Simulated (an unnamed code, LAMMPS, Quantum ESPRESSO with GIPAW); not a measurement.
# NMR parameters of a model of borate glass, B16K2O25, part 2 of 3

LAMMPS, the unnamed code and Quantum ESPRESSO with GIPAW; PBE.

So far: Making the glass; Relaxation by DFT.

### 3. Field gradients

Nuclei with spin above ½ feel the field gradient, which sets the width and offset of their lines. It is a ground-state property, so one SCF run gives it.

This step: DFT, PBE, plane-wave PAW, default files, scalar-relativistic, field gradients, on the relaxed atoms.

The input, input.yaml:

```yaml
crystal:
  lattice:
    - [8.66811233, -2.81887578, -0.70325038]
    - [-2.81887578, 9.34960321, 1.02565947]
    - [-0.70325038, 1.02565947, 7.59384363]
  atoms:
    - { symbol: B, position: [0.59146349, 0.21187956, 0.55379367] }
    - { symbol: B, position: [0.51549579, 0.73038416, 0.88023507] }
[... 35 atom lines left out ...]
    - { symbol: O, position: [0.06951567, 0.86257979, 0.63660254] }
    - { symbol: O, position: [0.58001231, 0.65696271, 1.02206573] }
    - { symbol: O, position: [0.4413015, 0.36971719, 0.15717753] }
    - { symbol: O, position: [0.93016768, 0.42936452, 0.42475549] }
    - { symbol: O, position: [0.61288321, 0.34892274, 0.59581639] }
    - { symbol: O, position: [0.75651962, 0.537539, 0.12481965] }
  symmetry: { detect: false }
kpoints:
  mp_grid: { grid: [2, 2, 2] }
scf:
  occupations: { method: fixed }
hamiltonian:
  xc: pbe
output:
  forces: true
  stress: true
  efg: { quadrupole_moments_barn: { B: 0.04059, K: 0.0603, O: -0.02558 } }
  write_density: true
  write_potential: true
  elf: true
  volumetric_format: npy
```

Command:

```bash
> dft run input.yaml --threads 8 --pin off --max-ram 14336MiB --backend cpu --events-out ev --progress --plain --runs-dir out
```

Output:

```text
[... set-up, SCF cycles and energies left out ...]
--- PAW observables at the nuclei: V_zz in 10²¹ V/m², potentials from the cell's mean, atoms counted from 1 ---
  atom   1  B  V_zz =    +2.592518   η = 0.0538   by run symmetry: not_imposed   C_q = +2.5445 MHz
            electrostatic potential = -317.187928 V   contact ρ = none
  atom   2  B  V_zz =    +2.533735   η = 0.2950   by run symmetry: not_imposed   C_q = +2.4868 MHz
            electrostatic potential = -317.730874 V   contact ρ = none
  atom   3  B  V_zz =    +2.217361   η = 0.1452   by run symmetry: not_imposed   C_q = +2.1763 MHz
            electrostatic potential = -317.545165 V   contact ρ = none
  atom   4  B  V_zz =    +2.406629   η = 0.2078   by run symmetry: not_imposed   C_q = +2.3620 MHz
            electrostatic potential = -317.571621 V   contact ρ = none
  atom   5  B  V_zz =    +2.515364   η = 0.4618   by run symmetry: not_imposed   C_q = +2.4687 MHz
            electrostatic potential = -317.766787 V   contact ρ = none
  atom   6  B  V_zz =    +2.255865   η = 0.4485   by run symmetry: not_imposed   C_q = +2.2140 MHz
            electrostatic potential = -317.840013 V   contact ρ = none
  atom   7  B  V_zz =    +2.617424   η = 0.4562   by run symmetry: not_imposed   C_q = +2.5689 MHz
            electrostatic potential = -317.813010 V   contact ρ = none
  atom   8  B  V_zz =    +2.399666   η = 0.1255   by run symmetry: not_imposed   C_q = +2.3552 MHz
            electrostatic potential = -317.274932 V   contact ρ = none
  atom   9  B  V_zz =    +0.341551   η = 0.9568   by run symmetry: not_imposed   C_q = +0.3352 MHz
            electrostatic potential = -317.636328 V   contact ρ = none
  atom  10  B  V_zz =    +2.168200   η = 0.5569   by run symmetry: not_imposed   C_q = +2.1280 MHz
            electrostatic potential = -317.638035 V   contact ρ = none
  atom  11  B  V_zz =    +2.644775   η = 0.1621   by run symmetry: not_imposed   C_q = +2.5957 MHz
            electrostatic potential = -317.298405 V   contact ρ = none
  atom  12  B  V_zz =    -0.341364   η = 0.0489   by run symmetry: not_imposed   C_q = -0.3350 MHz
            electrostatic potential = -317.516146 V   contact ρ = none
  atom  13  B  V_zz =    +2.754684   η = 0.0433   by run symmetry: not_imposed   C_q = +2.7036 MHz
            electrostatic potential = -317.285036 V   contact ρ = none
  atom  14  B  V_zz =    +2.420460   η = 0.0128   by run symmetry: not_imposed   C_q = +2.3756 MHz
            electrostatic potential = -317.461207 V   contact ρ = none
  atom  15  B  V_zz =    +2.393725   η = 0.3928   by run symmetry: not_imposed   C_q = +2.3493 MHz
            electrostatic potential = -318.726621 V   contact ρ = none
  atom  16  B  V_zz =    +2.469589   η = 0.3549   by run symmetry: not_imposed   C_q = +2.4238 MHz
            electrostatic potential = -317.938667 V   contact ρ = none
  atom  17  K  V_zz =    -2.332873   η = 0.0212   by run symmetry: not_imposed   C_q = -3.4014 MHz
            electrostatic potential = -2062.188056 V   contact ρ = none
  atom  18  K  V_zz =    -1.703875   η = 0.2464   by run symmetry: not_imposed   C_q = -2.4843 MHz
            electrostatic potential = -2062.129348 V   contact ρ = none
  atom  19  O  V_zz =    +9.698012   η = 0.5424   by run symmetry: not_imposed   C_q = -5.9984 MHz
            electrostatic potential = -617.417010 V   contact ρ = none
  atom  20  O  V_zz =    +9.671799   η = 0.4944   by run symmetry: not_imposed   C_q = -5.9822 MHz
            electrostatic potential = -617.821140 V   contact ρ = none
  atom  21  O  V_zz =    +9.493610   η = 0.1238   by run symmetry: not_imposed   C_q = -5.8720 MHz
            electrostatic potential = -617.709974 V   contact ρ = none
  atom  22  O  V_zz =    +8.572675   η = 0.9828   by run symmetry: not_imposed   C_q = -5.3024 MHz
            electrostatic potential = -616.578609 V   contact ρ = none
  atom  23  O  V_zz =    +9.087654   η = 0.7301   by run symmetry: not_imposed   C_q = -5.6209 MHz
            electrostatic potential = -616.349514 V   contact ρ = none
  atom  24  O  V_zz =    +9.930933   η = 0.8554   by run symmetry: not_imposed   C_q = -6.1425 MHz
            electrostatic potential = -616.347479 V   contact ρ = none
  atom  25  O  V_zz =   +10.470898   η = 0.3950   by run symmetry: not_imposed   C_q = -6.4765 MHz
[...]
atom  26  O  V_zz =   +10.782732   η = 0.7690   by run symmetry: not_imposed   C_q = -6.6694 MHz
[...]
atom  27  O  V_zz =   +10.978416   η = 0.6282   by run symmetry: not_imposed   C_q = -6.7904 MHz
[...]
atom  28  O  V_zz =    +9.439714   η = 0.4644   by run symmetry: not_imposed   C_q = -5.8387 MHz
[...]
atom  29  O  V_zz =   +10.742806   η = 0.3110   by run symmetry: not_imposed   C_q = -6.6447 MHz
[...]
atom  30  O  V_zz =   +10.725405   η = 0.8230   by run symmetry: not_imposed   C_q = -6.6339 MHz
[...]
atom  31  O  V_zz =   +10.639565   η = 0.9752   by run symmetry: not_imposed   C_q = -6.5808 MHz
[...]
atom  32  O  V_zz =    +9.734886   η = 0.8342   by run symmetry: not_imposed   C_q = -6.0212 MHz
[...]
atom  33  O  V_zz =    +9.415288   η = 0.4747   by run symmetry: not_imposed   C_q = -5.8236 MHz
[...]
atom  34  O  V_zz =   +10.404866   η = 0.7672   by run symmetry: not_imposed   C_q = -6.4356 MHz
[...]
atom  35  O  V_zz =    +9.100444   η = 0.4316   by run symmetry: not_imposed   C_q = -5.6288 MHz
[...]
atom  36  O  V_zz =    +8.263435   η = 0.3612   by run symmetry: not_imposed   C_q = -5.1111 MHz
            electrostatic potential = -617.406152 V   contact ρ = none
  atom  37  O  V_zz =    +9.064109   η = 0.3840   by run symmetry: not_imposed   C_q = -5.6063 MHz
            electrostatic potential = -616.522343 V   contact ρ = none
  atom  38  O  V_zz =   -10.689025   η = 0.8887   by run symmetry: not_imposed   C_q = +6.6114 MHz
            electrostatic potential = -616.822399 V   contact ρ = none
  atom  39  O  V_zz =   +10.582598   η = 0.1141   by run symmetry: not_imposed   C_q = -6.5456 MHz
            electrostatic potential = -616.726771 V   contact ρ = none
  atom  40  O  V_zz =    +9.832694   η = 0.6235   by run symmetry: not_imposed   C_q = -6.0817 MHz
            electrostatic potential = -616.630012 V   contact ρ = none
  atom  41  O  V_zz =    +9.041012   η = 0.0781   by run symmetry: not_imposed   C_q = -5.5921 MHz
            electrostatic potential = -617.089769 V   contact ρ = none
  atom  42  O  V_zz =   +11.192441   η = 0.8341   by run symmetry: not_imposed   C_q = -6.9228 MHz
            electrostatic potential = -616.424847 V   contact ρ = none
  atom  43  O  V_zz =    +9.446612   η = 0.1877   by run symmetry: not_imposed   C_q = -5.8429 MHz
            electrostatic potential = -617.324694 V   contact ρ = none
--- Band table (eV; the first three rows and the last of 8) ---
[...]
```

Elapsed: 21 s, on 8 threads of Arm Neoverse N1, shared host; peak memory 3 GiB; 2.5 min of CPU time.

The largest coupling is 6.9 MHz, on O42 (bridging B-O-B).

Electrostatic potential energy in the bc plane at fractional x = 0.257, with atoms of B and K and O within 0.2 Å of it. With pseudopotentials it is smooth inside the atoms' cores, unlike the true potential.

Ten even steps from '0' (-44 eV) to '9' (9 eV), each cell a mean:
```
7300048999999999999999999999
8410037999999999999999999999
8742247999999999999999999999
9876678999999999999999999999
9998889999999888899999999999
9999999999778754689999999999
9999999996213610169999999999
9999989886101510058999999999
9999877753213763368999999999
9999977610157888523799999999
9999998720058999510389999999
9999999863368999730279999999
9999999985237999975699999999
9999999983003999999999999999
9999999885103899999999999999
9999999864336999999999999999
9999998730158999999999999999
9999999840037999999999999999
9888999874358999999999999999
8766789987778999999999999999
8522478999889999999999999999
```
Columns run along b (9.8 Å; values clipped at the 3rd and 97th percentile), rows up along c (7.7 Å). Atoms in or near the plane, at fractional coordinates: B at (0.32, 0.50), B at (0.56, 0.65), K at (0.12, 0.94), O at (0.40, 0.64), O at (0.64, 0.47), O at (0.39, 0.33).

Valence density in the bc plane at fractional x = 0.257, with atoms of B and K and O within 0.2 Å of it. It is the smooth field of the valence electrons, not physical close to the nuclei.

Values in e/Å³, 11 rows by 16 columns, each cell a mean:
```
0.8 3.6 3.6 0.8 0.1 0.1 0.2 0.1 0.1 0.0 0.0 0.0 0.0 0.0 0.0 0.0
0.2 1.3 1.9 0.6 0.1 0.0 0.1 0.1 0.3 0.3 0.1 0.0 0.0 0.0 0.0 0.0
0.0 0.1 0.1 0.1 0.1 0.4 0.5 0.3 0.6 0.7 0.2 0.0 0.0 0.0 0.0 0.0
0.0 0.1 0.3 0.3 0.2 1.9 5.0 1.8 0.6 0.6 0.2 0.0 0.0 0.0 0.0 0.0
0.0 0.1 0.6 1.0 0.6 1.3 3.6 1.8 0.6 1.2 1.1 0.2 0.0 0.0 0.0 0.0
0.0 0.0 0.2 0.5 0.6 0.7 0.7 0.3 0.2 2.1 5.6 1.8 0.1 0.0 0.0 0.0
0.0 0.0 0.0 0.1 0.3 1.9 2.7 0.5 0.1 0.6 2.2 1.1 0.1 0.0 0.0 0.0
0.0 0.0 0.0 0.0 0.3 2.4 5.6 1.5 0.1 0.0 0.1 0.1 0.1 0.0 0.0 0.0
0.0 0.0 0.0 0.1 0.3 0.8 1.3 0.5 0.1 0.0 0.0 0.0 0.1 0.0 0.0 0.0
0.0 0.1 0.1 0.1 0.3 0.8 0.7 0.2 0.0 0.0 0.0 0.0 0.0 0.0 0.0 0.0
0.4 1.6 1.1 0.2 0.2 0.7 0.8 0.2 0.0 0.0 0.0 0.0 0.0 0.0 0.0 0.0
```
Columns run along b (9.8 Å), rows up along c (7.7 Å). Atoms in or near the plane, at fractional coordinates: B at (0.32, 0.50), B at (0.56, 0.65), K at (0.12, 0.94), O at (0.40, 0.64), O at (0.64, 0.47), O at (0.39, 0.33).

### 4. The SCF step for GIPAW

The magnetic response is built on the occupied wave functions of its own program, converged tightly since errors pass straight into the currents. One k-point at (¼, ¼, ¼) stands for the zone, which converges faster than Γ at the same cost.

A patched development version of Quantum ESPRESSO. The PAW files were made with ld1.x from the pslibrary 1.0.0 recipes, with GIPAW reconstruction switched on.

The input, scf.in:

```
&control
  calculation = 'scf'
  prefix = 'x'
  outdir = './tmp/'
  pseudo_dir = './'
/
&system
  ibrav = 0
  nat = 43
  ntyp = 3
  ecutwfc = 50
  ecutrho = 330
  nbnd = 108
  nosym = .true.
/
&electrons
  conv_thr = 1.0d-09
  mixing_beta = 0.7
  electron_maxstep = 100
/
ATOMIC_SPECIES
  B 10.810 B.pbe-n-kjpaw_psl.1.0.0-gipaw.UPF
  K 39.098 K.pbe-spn-kjpaw_psl.1.0.0-gipaw.UPF
  O 15.999 O.pbe-n-kjpaw_psl.1.0.0-gipaw.UPF
CELL_PARAMETERS angstrom
  8.66811233 -2.81887578 -0.70325038
  -2.81887578 9.34960321 1.02565947
  -0.70325038 1.02565947 7.59384363
ATOMIC_POSITIONS crystal
  B 0.59146349 0.21187956 0.55379367
  B 0.51549579 0.73038416 0.88023507
  B 0.76506315 0.22972535 1.01485885
  B 0.79402610 0.32167031 0.31707535
  B 0.86084830 0.79335988 0.34458963
  B 0.59748568 0.52327675 0.09882098
  B 0.06553410 0.36941690 0.90085097
  B 0.73171178 0.52263216 0.58440595
  B 0.93645957 0.69966977 0.11560768
  B 0.23324358 0.32061907 0.50485570
  B 0.54013984 0.01161748 0.85135648
  B 0.27844355 0.55854966 0.64896064
  B 0.28681669 0.36110784 0.17343262
  B 0.04649844 0.98732444 0.53196008
  B 0.08584294 0.58319049 0.36603564
  B 0.95969206 0.73785416 0.77274701
  K 0.54394881 0.88670526 0.35008191
  K 0.25720979 1.11659395 -0.06251679
  O 0.26851787 0.40395316 0.63739878
  O 1.08170160 0.68019904 0.20571057
  O 0.24182812 0.63822997 0.47179613
  O 0.90203703 0.93857861 0.40513869
  O 0.58301414 0.11594262 0.97547697
  O 0.51756522 0.05698639 0.66946179
  O 0.16740723 0.14835954 0.56145339
  O 0.73502252 0.63149167 0.42947596
  O 0.83233117 0.29478611 0.16973518
  O 0.87868114 0.26700049 0.89348005
  O 0.26490589 0.39232255 0.32649659
  O 0.15538325 0.31328386 0.03665401
  O 0.46199825 0.68717943 0.71466656
  O 0.52095315 0.86180891 0.92952004
  O 0.83009890 0.57575856 0.74112260
  O 0.14743417 0.50740419 0.77543765
  O 0.98652055 0.78684747 0.93019904
  O 0.94059630 0.82336623 0.19961872
  O 0.62981886 0.20589105 0.39128152
  O 0.06951567 0.86257979 0.63660254
  O 0.58001231 0.65696271 1.02206573
  O 0.44130150 0.36971719 0.15717753
  O 0.93016768 0.42936452 0.42475549
  O 0.61288321 0.34892274 0.59581639
  O 0.75651962 0.53753900 0.12481965
K_POINTS crystal
  1
  0.25 0.25 0.25 1
```

Command:

```bash
> mpirun -np 8 pw.x -in scf.in > scf.out
```

Output:

```text
bravais-lattice index     =            0
     lattice parameter (alat)  =      17.2759  a.u.
     unit-cell volume          =    3680.6342 (a.u.)^3
     number of atoms/cell      =           43
     number of atomic types    =            3
     number of electrons       =       216.00
     number of Kohn-Sham states=          108
     kinetic-energy cutoff     =      50.0000  Ry
     charge density cutoff     =     330.0000  Ry
     scf convergence threshold =      1.0E-09
     mixing beta               =       0.7000
     number of iterations used =            8  plain     mixing
     Exchange-correlation= SLA-PW-PBX-PBC
                           (   1   4   3   4   0   0   0)
[...]
B                 3.00    10.81000     B ( 1.00)
     K                 9.00    39.09800     K ( 1.00)
     O                 6.00    15.99900     O ( 1.00)

     No symmetry found
[...]
number of k points=     1
[...]
Dense  grid:   372499 G-vectors     FFT dimensions: ( 100, 108,  90)

     Smooth grid:   175813 G-vectors     FFT dimensions: (  80,  90,  72)

     Check: negative core charge=   -0.000004

     Initial potential from superposition of free atoms

     starting charge     215.9578, renormalised to     216.0000
     Starting wfcs are  180 randomized atomic wfcs

     Self-consistent Calculation

     iteration #  1     ecut=    50.00 Ry     beta= 0.70
     Davidson diagonalization with overlap
     ethr =  1.00E-02,  avg # of iterations =  2.0

     negative rho (up, down):  9.069E-05 0.000E+00

     total energy              =   -1449.89933088 Ry
     estimated scf accuracy    <       8.27849305 Ry

     iteration #  2     ecut=    50.00 Ry     beta= 0.70
     Davidson diagonalization with overlap
     ethr =  3.83E-03,  avg # of iterations =  5.0

     negative rho (up, down):  6.991E-05 0.000E+00

     total energy              =   -1454.03921542 Ry
     estimated scf accuracy    <       3.05240296 Ry

     iteration #  3     ecut=    50.00 Ry     beta= 0.70
     Davidson diagonalization with overlap
     ethr =  1.41E-03,  avg # of iterations =  2.0

     negative rho (up, down):  5.697E-06 0.000E+00

     total energy              =   -1454.00191194 Ry
     estimated scf accuracy    <       0.76923217 Ry

     iteration #  4     ecut=    50.00 Ry     beta= 0.70
     Davidson diagonalization with overlap
     ethr =  3.56E-04,  avg # of iterations =  7.0

     negative rho (up, down):  5.302E-04 0.000E+00

     total energy              =   -1454.57931889 Ry
     estimated scf accuracy    <       0.58658627 Ry

     iteration #  5     ecut=    50.00 Ry     beta= 0.70
     Davidson diagonalization with overlap
     ethr =  2.72E-04,  avg # of iterations =  2.0

     negative rho (up, down):  1.239E-03 0.000E+00

     total energy              =   -1454.62810053 Ry
     estimated scf accuracy    <       0.04326748 Ry

     iteration #  6     ecut=    50.00 Ry     beta= 0.70
     Davidson diagonalization with overlap
     ethr =  2.00E-05,  avg # of iterations = 12.0

     negative rho (up, down):  9.394E-04 0.000E+00

     total energy              =   -1454.77045874 Ry
     estimated scf accuracy    <       0.29728309 Ry

[...]
total energy              =   -1454.73846908 Ry
[...]
iteration # 32     ecut=    50.00 Ry     beta= 0.70
     Davidson diagonalization with overlap
     ethr =  1.49E-11,  avg # of iterations =  2.0

     negative rho (up, down):  6.976E-04 0.000E+00

     total energy              =   -1454.73846908 Ry
     estimated scf accuracy    <       0.00000002 Ry

     iteration # 33     ecut=    50.00 Ry     beta= 0.70
     Davidson diagonalization with overlap
     ethr =  8.71E-12,  avg # of iterations =  4.0

     negative rho (up, down):  6.976E-04 0.000E+00

     total energy              =   -1454.73846908 Ry
     estimated scf accuracy    <          4.6E-09 Ry

     iteration # 34     ecut=    50.00 Ry     beta= 0.70
     Davidson diagonalization with overlap
     ethr =  2.15E-12,  avg # of iterations =  6.0

     negative rho (up, down):  6.976E-04 0.000E+00

     End of self-consistent calculation
     [one-electron energies left out]

!    total energy              =   -1454.73846909 Ry
     total all-electron energy =     -6970.217574 Ry
     estimated scf accuracy    <          5.5E-10 Ry

     The total energy is the sum of the following terms:
     one-electron contribution =    -692.83139607 Ry
     hartree contribution      =     450.73553364 Ry
     xc contribution           =    -258.47154486 Ry
     ewald contribution        =    -520.57591898 Ry
     one-center paw contrib.   =    -433.59514280 Ry

     convergence has been achieved in  34 iterations
[...]
JOB DONE.
```

(Part 2 of 3 ends here.)

[Banner, clock, file and message-heading lines were taken out of the pw.x and gipaw.x logs.]

[Logs are printed without paths, hosts, clocks, repeated set-up lines and the standing remarks that a program may print on its own settings, such as how far it seeks lower states.]

[Hosts, paths, dates, database ids (printed as entryN), source tags and the programs' standing remarks are cut or masked in the printed files.]

[Where a shifted k mesh is named, it is that of the shielding runs; field gradients and relaxations by the unnamed code can have run on the unshifted mesh.]

[This study's Quantum ESPRESSO runs used a patched development version (8.0dev).]
